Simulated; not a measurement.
# Structural relaxation of AlP(100) slab, H on both faces (72 atoms), part 3 of 3

How does AlP(100) slab, H on both faces (72 atoms) relax, and what do bonds, charges and levels look like afterwards?

Kohn-Sham DFT, PBE, PAW (set soft_1), plane waves.

The cell: 18 Al, 18 P and 36 H. Caps of real hydrogen don't mimic the fractional bonds of a polar compound. Only the Γ point is sampled, in a cell whose shortest periodic width is 12 Å.

So far. Step 3 (Relaxation): The relaxation changed the energy by -165 meV/atom, and atoms moved by 1.0 Å r.m.s., 2.7 Å at most.

## 5. Single point at the relaxed geometry

One more single point at the end of the walk gives the fuller output and checks the residual forces.

File input.yaml:

```yaml
crystal:
  lattice:
    - [11.58877, 0.0, 0.0]
    - [0.0, 11.58877, 0.0]
    - [0.0, 0.0, 15.8293]
  atoms:
    - { symbol: Al, position: [0.20577, 0.09449, 0.47389] }
    - { symbol: P, position: [0.25024, 0.27303, 0.3893] }
    - { symbol: Al, position: [0.10871, 0.37807, 0.6102] }
    - { symbol: P, position: [0.05152, 0.20714, 0.52925] }
    [... 62 atom lines left out ...]
    - { symbol: H, position: [0.7872, 0.65064, 0.71616] }
    - { symbol: H, position: [0.94623, 0.68015, 0.60379] }
    - { symbol: H, position: [0.99734, 0.04367, 0.30836] }
    - { symbol: H, position: [0.81559, 0.01211, 0.30625] }
    - { symbol: H, position: [0.89709, 0.01653, 0.60694] }
    - { symbol: H, position: [0.73539, 0.01155, 0.71817] }
kpoints:
  mp_grid: { grid: [1, 1, 1] }
hamiltonian:
  xc: pbe
  pseudopotentials: { kind: paw, paw: { folder: soft_1 } }
scf:
  occupations: { method: gaussian, width: 0.05 }
output:
  forces: true
  populations: true
  dos:
    method: { smearing: { sigma: 0.1 } }
    de: 0.1
    projected:
      site_lists:
        Al: [Al]
        H: [H]
        P: [P]
        slab: [0, 1, 2, 3, 4, 5, 6, 7, 8, 9, 10, 11, 12, 13, 14, 15, 16, 17, 18, 19, 20, 21, 22, 23, 24, 25, 26, 27, 28, 29, 30, 31, 32, 33, 34, 35]
        hydrogen: [36, 37, 38, 39, 40, 41, 42, 43, 44, 45, 46, 47, 48, 49, 50, 51, 52, 53, 54, 55, 56, 57, 58, 59, 60, 61, 62, 63, 64, 65, 66, 67, 68, 69, 70, 71]
  eigenvalues: true
  write_density: true
  write_potential: true
  volumetric_format: npy
  elf: true
```

Launch:

```bash
$ dft run input.yaml --threads 4 --pin off --max-ram 8192MiB --backend cpu --events-out ev --progress --plain --runs-dir out
```

Numbers of over 12 decimals in the logs are rounded to 6 here.

Log:

```text
[...]
Crystal: 72 atoms, lattice volume = 2125.869 Å³
Basis set: ecut = 420 eV, 41605 PW (Γ), exchange–correlation on 160×160×216 points (8 copies of the dense FFT grid, shifted against one another)
Bands: 162, of which v1, the nominal top of the filled ones, is band 90 counted from 1 (89 counted from 0)
Symmetry: 1 space group operations
[...]
k-points: 1
[...]
SCF iter   1: F=—  HF=-23871.270071 eV  |F-HF|=—  |Δ(HF+E_count)|=         —  Δρ=4.69e-2  dr2=5.33e1  ethr=3.10e-3  ⟨swp⟩=10.0  Hψ=1114  notcnv=0  defer=19
[...]
SCF iter  11: F=-23854.947374 eV  HF=-23854.947374 eV  |F-HF|=1.79e-9  |Δ(HF+E_count)|=   1.25e-7  Δρ=6.00e-7  dr2=2.08e-8  ethr=5.56e-11  ⟨swp⟩=31.0  Hψ=2048  notcnv=0
SCF 1 converged in 11 iterations: F = -23854.947374 eV  dr2 = 2.08e-8
[...]
WARN: The output density's exchange-correlation potential varies sharply where the density is thin. Do not read a vacuum level from v_tot or v_xc, or from such a field of the output density. On a cell that repeats whose density bears no net charge and no dipole along the vacuum's axis use v_es (v_loc + v_h of the components); [...]
SCF converged after 11 iterations
Free energy (F): -23854.947374 eV
[...]
Internal energy: -23854.947374 eV  (E = F + TS)
E sigma→0 (E₀):  -23854.947374 eV
Fermi energy:    -0.268607 eV
[...]
--- Forces (eV/Å), atoms counted from 1 ---
  atom   1  Al     0.00438693    -0.01120617     0.00589639
  atom   2  P     -0.00669788     0.00660906     0.00980291
  atom   3  Al     0.00274088    -0.00732231    -0.00121589
  atom   4  P     -0.00370552     0.00021218    -0.00976517
  atom   5  Al     0.00408311    -0.01527290     0.00165912
  atom   6  P     -0.02189730    -0.00492731     0.02502192
  atom   7  Al    -0.00408998    -0.00163568    -0.00067946
  atom   8  P      0.00099106     0.00759929    -0.00098542
  atom   9  Al     0.00564693     0.00183382     0.00475489
  atom  10  P      0.01051262     0.01029233    -0.03923321
  atom  11  Al    -0.00081490    -0.01636614     0.00624467
  atom  12  P      0.00228752     0.00163400     0.00128384
  atom  13  Al    -0.00441145     0.01160007     0.00471162
  atom  14  P      0.00606457    -0.00084655     0.00778657
[...]
atom  71  H     -0.00702683     0.00125076     0.00982147
  atom  72  H     -0.00496528    -0.00226468     0.00139606
  max |Σ_I F_I| component: 1.13e-5 eV/Å
--- Band table (eV) ---
[...]
--- Löwdin populations: 72 sites ---
  site symbol       q [e]
     0     Al      2.6190
     1      P      5.0001
     2     Al      2.4649
[...]
71      H      1.1587
  spilling = 0.012489 (of n_electrons = 180.000000)
```

Wall time 11 s (4 threads of Arm Neoverse V2, shared host); peak memory 1.5 GiB; 44 s of CPU time.

The program notes that the exchange-correlation potential is rough where the density is thin.

Read from the output:

```
free energy                                      : -23854.9474 eV
free energy per atom                             : -331.3187 eV/atom
SCF cycles                                       : 11
r.m.s. force component                           : 0.00959 eV/Å
longest force                                    : 0.0419 eV/Å
Fermi energy                                     : -0.2686 eV
gap (highest filled to lowest empty level) : 2.301 eV
spilling of the projection                       : 0.01249
```

Löwdin charges by element and coordination (they lack the spilled electrons, 0.031 e an atom on average):

| element | coordination | atoms | mean charge (e) | spread | least | most |
| --- | --- | --- | --- | --- | --- | --- |
| Al | all | 18 | 0.474 | 0.0768 | 0.377 | 0.625 |
| Al | 4 | 14 | 0.456 | 0.077 | 0.377 | 0.625 |
| Al | 5 | 4 | 0.539 | 0.0225 | 0.516 | 0.576 |
| H | all | 36 | -0.074 | 0.114 | -0.234 | 0.0593 |
| H | 1 | 29 | -0.0398 | 0.100 | -0.192 | 0.0593 |
| H | 2 | 7 | -0.216 | 0.0139 | -0.234 | -0.195 |
| P | all | 18 | -0.202 | 0.212 | -0.437 | 0.0368 |
| P | 3 | 3 | -0.297 | 0.170 | -0.417 | -0.0568 |
| P | 4 | 15 | -0.182 | 0.214 | -0.437 | 0.0368 |

By region:

| region | atoms | mean length of the force (eV/Å) |
| --- | --- | --- |
| slab | 36 | 0.014 |
| hydrogen | 36 | 0.013 |

States in the cell by windows of 1 eV, zero at the Fermi level; the larger projections on atomic orbitals stand beside the total:

| from (eV) | to (eV) | total | slab | P p | Al p | H s | hydrogen | Al s |
| --- | --- | --- | --- | --- | --- | --- | --- | --- |
| -14 | -13 | 4.0 | 2.9 | 0.1 | 0.3 | 1.0 | 1.0 | 0.4 |
| -13 | -12 | 13.0 | 9.5 | 0.3 | 1.4 | 3.4 | 3.4 | 0.6 |
| -12 | -11 | 7.1 | 6.5 | 0.2 | 1.5 | 0.6 | 0.6 | 1.0 |
| -11 | -10 | 11.9 | 11.5 | 0.4 | 3.1 | 0.3 | 0.3 | 1.1 |
| -10 | -8 | 0.0 | 0.0 | 0.0 | 0.0 | 0.0 | 0.0 | 0.0 |
| -8 | -7 | 14.3 | 9.0 | 5.5 | 1.0 | 5.1 | 5.1 | 2.0 |
| -7 | -6 | 24.0 | 17.9 | 10.7 | 2.0 | 5.9 | 5.9 | 4.1 |
| -6 | -5 | 17.9 | 13.3 | 8.5 | 2.0 | 4.4 | 4.4 | 2.1 |
| -5 | -4 | 17.4 | 13.6 | 7.6 | 3.4 | 3.5 | 3.5 | 2.0 |
| -4 | -3 | 19.6 | 15.8 | 9.4 | 5.3 | 3.5 | 3.5 | 0.7 |
| -3 | -2 | 35.1 | 26.9 | 17.5 | 8.1 | 7.7 | 7.7 | 0.7 |
| -2 | -1 | 15.6 | 12.1 | 9.0 | 2.3 | 3.3 | 3.3 | 0.3 |
| -1 | 0 | 0.0 | 0.0 | 0.0 | 0.0 | 0.0 | 0.0 | 0.0 |
| 0 | 1 | 0.2 | 0.1 | 0.0 | 0.1 | 0.0 | 0.0 | 0.0 |
| 1 | 2 | 22.8 | 16.0 | 4.4 | 6.3 | 3.5 | 3.5 | 3.2 |
| 2 | 3 | 31.5 | 20.0 | 5.3 | 8.5 | 4.4 | 4.4 | 3.7 |
| 3 | 4 | 29.9 | 16.5 | 4.3 | 8.6 | 3.4 | 3.4 | 2.1 |
| 4 | 5 | 38.4 | 18.3 | 4.5 | 10.7 | 3.0 | 3.0 | 2.3 |

The levels nearest the highest filled one (over half full), pooled over k-points and spins:

| level less the highest filled one (eV) | occupation |
| --- | --- |
| -0.685 | 2 |
| -0.547 | 2 |
| -0.404 | 2 |
| -0.304 | 2 |
| -0.141 | 2 |
| 0 | 2 |
| 2.30 | 0 |
| 2.46 | 0 |
| 2.53 | 0 |
| 2.62 | 0 |
| 2.76 | 0 |
| 2.78 | 0 |

Planar average of the electrostatic potential energy along the normal, with the Fermi level as zero, after a running mean with a triangular window 4 Å wide at its base:

| height (Å) | potential energy (eV) |
| --- | --- |
| 0.0 | 4.24 |
| 0.4 | 4.12 |
| 0.9 | 3.99 |
| 1.3 | 3.86 |
| 1.8 | 3.73 |
| 2.2 | 3.59 |
| 2.6 | 3.41 |
| 3.1 | 3.12 |
| 3.5 | 2.61 |
| 4.1 | 1.41 |
| 4.5 | 0.15 |
| 5.0 | -1.22 |
| 5.4 | -2.42 |
| 5.9 | -3.24 |
| 6.3 | -3.64 |
| 6.7 | -3.76 |
| 7.2 | -3.81 |
| 7.6 | -3.89 |
| 8.1 | -3.98 |
| 8.5 | -3.89 |
| 8.9 | -3.45 |
| 9.4 | -2.66 |
| 9.8 | -1.61 |
| 10.3 | -0.40 |
| 10.7 | 0.85 |
| 11.1 | 2.01 |
| 11.6 | 3.04 |
| 12.2 | 4.10 |
| 12.6 | 4.57 |
| 13.0 | 4.80 |
| 13.5 | 4.85 |
| 13.9 | 4.78 |
| 14.4 | 4.66 |
| 14.8 | 4.54 |
| 15.2 | 4.41 |
| 15.7 | 4.29 |

Electrostatic potential energy in the ca plane at fractional y = 0.651, with atoms of P and Al and H within 0.2 Å of it. With pseudopotentials it is smooth inside the atoms' cores, unlike the true potential.

Ten even steps from '0' (-22 eV) to '9' (5 eV), each cell a mean:
```
99999999999886200057888998568999999999999999
99999999999886300057888997458999999999999999
99999999999887643578889887656899999999999999
99999999999887777888999874232578999999999999
99999999999888888899999852695341289999999999
99999999999888778889999862463352499999999999
99999999999884137888999876334789999999999999
99999999999885113357889988667899999999999999
99999999999987300005888997107999999999999999
99999999999987200004788987437889999999999999
99999999999874210026888887433478999999999999
99999999999860045568889875255258999999999999
99999999999886688888999875255256589999999999
99999999999988888889999887423477789999999999
99999999999876777788999988777899999999999999
99999999999830232368889999999999999999999999
99999999999864300026888899999999999999999999
99999999999987400026777899999999999999999999
99999999999998753467777889999999999999999999
99999999999998888888877789999999999999999999
99999999999998888998887778999999999999999999
99999999999988888889988888999999999999999999
99999999999988877888888899999999999999999999
99999999999987643578889999988899999999999999
```
Columns run along c (15.8 Å; values clipped at the 3rd and 97th percentile), rows up along a (11.6 Å). Atoms in or near the plane, at fractional coordinates: P at (0.38, 0.60), Al at (0.62, 0.79), H at (0.30, 0.34), H at (0.33, 0.70), H at (0.31, 0.52), H at (0.61, 0.63), H at (0.72, 0.79).

Valence density in the ca plane at fractional y = 0.651, with atoms of P and Al and H within 0.2 Å of it. It is the smooth field of the valence electrons, not physical close to the nuclei.

Ten steps, logarithmic in the rise over the least value, from '0' (0.0 e/Å³) to '9' (1.3 e/Å³), each cell a mean:
```
00000000001246788886433346776431100000000000
00000000001356788876432346886432100000000000
00000000001357777765333346666543321000000000
00000000001356655443333455555666642100000000
00000000001234433222234455435789853100000000
00000000000134554322233455445789853100000000
00000000000247986543223345555566532000000000
00000000000257998765432346776433210000000000
00000000000246898787532357997532100000000000
00000000001246886787643346887532110000000000
00000000001368998887533345666554321000000000
00000000001369987665333345544566643100000000
00000000001246654332223456544678864200000000
00000000001234443322223456655667753100000000
00000000001367765543333445544444432100000000
00000000012589987776433333332222210000000000
00000000002478988887543332211100000000000000
00000000001346788887654432210000000000000000
00000000000235677776655544211111110000000000
00000000000134566555566665322333321000000000
00000000000123444334566765433455421000000000
00000000000134443333456665433455421000000000
00000000001245665544445544433443321000000000
00000000001246777765443344554332110000000000
```
Columns run along c (15.8 Å), rows up along a (11.6 Å). Atoms in or near the plane, at fractional coordinates: P at (0.38, 0.60), Al at (0.62, 0.79), H at (0.30, 0.34), H at (0.33, 0.70), H at (0.31, 0.52), H at (0.61, 0.63), H at (0.72, 0.79).

Mean Löwdin charges: Al +0.47, H -0.07, P -0.20 e (they miss 1.2 % of the electrons, so they add up to more than the cell's charge). The largest share in the top eV of filled states is P p (57 % of the projected weight), and in the lowest eV of empty states Al p (32 % of the projected weight).

The surroundings of H71, which has 2 bonded neighbours where the commonest count for H is 1, nearest first, numbered as they follow in the input and with coordinates relative to it.

| atom | x | y | z | distance (Å) | bonds | Löwdin charge (e) |
| --- | --- | --- | --- | --- | --- | --- |
| H71 | 0.00 | 0.00 | 0.00 | 0.00 | 2 | -0.20 |
| Al11 | 0.98 | 1.13 | 0.72 | 1.66 | 4 | 0.62 |
| Al35 | -1.79 | -0.09 | 0.18 | 1.80 | 5 | 0.52 |
| H43 | 0.42 | -1.84 | 1.50 | 2.41 | 1 | -0.19 |
| H48 | -0.16 | 2.25 | 1.23 | 2.57 | 2 | -0.19 |
| H72 | -1.87 | -0.06 | 1.76 | 2.57 | 1 | -0.16 |
| H47 | 1.98 | 0.62 | 1.84 | 2.77 | 1 | -0.16 |
| P36 | -1.56 | -2.09 | -1.14 | 2.85 | 4 | -0.41 |
| Al33 | 0.44 | -1.78 | -2.35 | 2.98 | 4 | 0.41 |
| P28 | -2.00 | 2.00 | -1.06 | 3.02 | 4 | -0.40 |
| P12 | 2.41 | -1.49 | -1.15 | 3.06 | 3 | -0.42 |
| P4 | 1.79 | 2.21 | -1.23 | 3.10 | 4 | -0.44 |

The column of bonds counts only the pairs H-Al within 2.20 Å, H-P within 1.73 Å, Al-P within 2.68 Å; other neighbours, such as metal atoms beside each other in a compound, aren't counted, and periodic images can show an atom twice.

## 6. What came out

- energy change in the relaxation: -165.1 meV/atom
- r.m.s. displacement: 1.03 Å
- largest displacement: 2.704 Å
- free energy per atom: -331.3187 eV/atom
- r.m.s. force component: 0.00959 eV/Å
- gap (highest filled to lowest empty level): 2.301 eV
- wall time of the 3 DFT runs: 3.2 min

In words: Relaxation lowers the energy by 165 meV/atom and moves atoms by 1.0 Å r.m.s.; the r.m.s. force component goes from 0.52 to 0.0096 eV/Å. By the final cutoffs 3 of 90 bonded pairs parted and 7 joined. First to last step the energy falls by 11.890 eV; the largest move, 2.70 Å, is that of H48. The H-Al bonds change most in mean length: from 1.581 Å (spread 0.023) to 1.688 Å (spread 0.104), and their number from 18 to 25. By these cutoffs 78 % of Al atoms have 4, 81 % of H atoms have 1 and 83 % of P atoms have 4 bonded neighbours. Between filled and empty levels lie 2.30 eV at Γ alone; the mesh holds the band edges only if they fold onto it, so the gap at this level can be narrower or closed, and states at the surface or the caps may set it.

[Logs are printed without paths, hosts, clocks, repeated set-up lines and the standing remarks that a program may print on its own settings, such as how far it seeks lower states.]

[Hosts, paths, dates, database ids (printed as entryN), source tags and the programs' standing remarks are cut or masked in the printed files.]
